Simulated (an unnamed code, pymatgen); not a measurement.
# Co₂CuSe₂, a series: Fe in place of Cu

```cif
data_sample
_cell_length_a 3.49327
_cell_length_b 3.49327
_cell_length_c 12.42672
_cell_angle_alpha 90.0000
_cell_angle_beta 90.0000
_cell_angle_gamma 90.0000
_space_group_name_H-M_alt 'I4/mmm'
_space_group_IT_number 139
loop_
_space_group_symop_operation_xyz
  'x,y,z'
  '-x,-y,-z'
  '-y,x,z'
  'y,-x,-z'
  '-x,-y,z'
  'x,y,-z'
  'y,-x,z'
  '-y,x,-z'
  'x,-y,-z'
  '-x,y,z'
  '-y,-x,-z'
  'y,x,z'
  '-x,y,-z'
  'x,-y,z'
  'y,x,-z'
  '-y,-x,z'
  'x+1/2,y+1/2,z+1/2'
  '-x+1/2,-y+1/2,-z+1/2'
  '-y+1/2,x+1/2,z+1/2'
  'y+1/2,-x+1/2,-z+1/2'
  '-x+1/2,-y+1/2,z+1/2'
  'x+1/2,y+1/2,-z+1/2'
  'y+1/2,-x+1/2,z+1/2'
  '-y+1/2,x+1/2,-z+1/2'
  'x+1/2,-y+1/2,-z+1/2'
  '-x+1/2,y+1/2,z+1/2'
  '-y+1/2,-x+1/2,-z+1/2'
  'y+1/2,x+1/2,z+1/2'
  '-x+1/2,y+1/2,-z+1/2'
  'x+1/2,-y+1/2,z+1/2'
  'y+1/2,x+1/2,-z+1/2'
  '-y+1/2,-x+1/2,z+1/2'
loop_
_atom_site_label
_atom_site_type_symbol
_atom_site_fract_x
_atom_site_fract_y
_atom_site_fract_z
_atom_site_occupancy
  Se1 Se 0.500000 0.500000 0.12874 1
  Cu1 Cu 0.000000 0.000000 0.000000 1
  Co1 Co 0.500000 0.000000 0.250000 1
```

The structure is made up (other elements in a known structure type) and was relaxed with DFT (PBEsol) in that symmetry; it need not be stable.

Simulated with pymatgen: kinematic powder X-ray diffraction, neutral independent atoms without anomalous dispersion, Lorentz-polarisation factor of an unpolarised beam without monochromator; no thermal factor.

Radiation: Co Kα (mean) X-rays, λ = 1.79026 Å; lines of intensity 2 or more. Sites are counted in the order of the table. The series: Fe in place of Cu, at the fixed cell. At x = 0.5 the mixed sites hold 0.5 Cu, 0.5 Fe (multiplicity 2), and the other members scale with x.

The cell is held, so positions stay and only intensities move (strongest line of each pattern = 100).

```
2θ (°)  hkl  x = 0   0.05    0.5
 16.57  002   24.6   25.1   29.4
 30.87  101    8.7    9.0   11.5
 39.17  103  100.0  100.0  100.0
 42.49  110   12.0   11.9   11.4
 45.91  112   61.4   61.4   61.2
 52.47  105   33.7   33.6   33.3
 55.16  114   46.6   47.1   51.8
 61.66  200   45.2   45.3   46.2
 64.33  202    2.4    2.5    3.0
 68.67  116   23.9   23.9   24.0
 68.89  107    2.1    2.1    2.6
 70.38  008   14.9   15.0   15.3
 70.55  211     <2     <2    2.5
 75.52  213   29.2   29.2   29.1
 85.18  215   17.1   17.1   16.9
 85.80  118    3.5    3.4    3.3
 92.90  220   15.7   15.8   16.1
```

Among lines that reach an intensity of 2 and stay in both lists, at x = 0.5 101 rises most in proportion (8.7 to 11.5) and 110 falls most (12.0 to 11.4). Each list is scaled to its own strongest line, so a change of that line moves all others; ratios of lines are what counts.

The contrast between Cu and Fe is 3 electrons for X-rays and 1.73 fm for neutrons (7.718 and 9.45 fm).

**Question.** A further sample has I(101) = 9.77 and I(110) = 11.77. What is x?

The ratio I(101)/I(110) runs 0.727 at 0, 0.753 at 0.05, 1.008 at 0.5. The sample's 0.830 interpolates to 0.201 on a logarithmic scale of the ratio; the value used was 0.2.

The same ends with neutrons of λ = 1.1545 Å (no thermal factor), 2θ from 1° to 75°, the lines of either list (24 at most); a dash means under 1:

```
2θ (°)     hkl  x = 0    0.5
 10.66     002    1.4    2.5
 19.77     101    4.3    2.2
 24.97     103  100.0  100.0
 27.03     110   38.4   38.6
 29.13     112   27.3   28.8
 32.37     006      -    1.2
 33.12     105   46.4   46.9
 34.74     114   23.7   19.0
 38.60     200   46.5   45.3
 42.66     116   21.2   21.7
 42.78     107    2.6    1.7
 43.63     008   18.3   17.9
 43.73     211    2.0      -
 46.52     213   63.7   63.7
 51.23     206    1.7    2.2
 51.75     215   42.2   42.6
 52.08     118   22.9   23.0
 55.73     220   24.8   24.2
 58.97     217    3.0    1.9
 59.65     208   43.8   42.7
 61.99     303   20.1   20.1
 62.66  1 1 10    4.1    4.5
 63.01     310   17.5   17.6
 64.11     312   14.0   14.8
```

Measured cost of this study's runs, whether or not they are used above (Co2CuSe2), all on 4 threads of Arm Neoverse V1, shared host:

| program | run | level | atoms | k-mesh | cutoff | runs | wall time |
| --- | --- | --- | --- | --- | --- | --- | --- |
| pymatgen | X-ray powder pattern | – | – | – | – | 3 | 1.3 s each |
| pymatgen | neutron powder pattern | – | – | – | – | 2 | 1.3 s each |
| unnamed code | cell relaxation | PBEsol, spin-polarised | 5 | 11×11×11 | 420 eV | 1 | 2.4 min |

[Logs are printed without paths, hosts, clocks, repeated set-up lines and the standing remarks that a program may print on its own settings, such as how far it seeks lower states.]

[A formula made up here can match a known compound.]
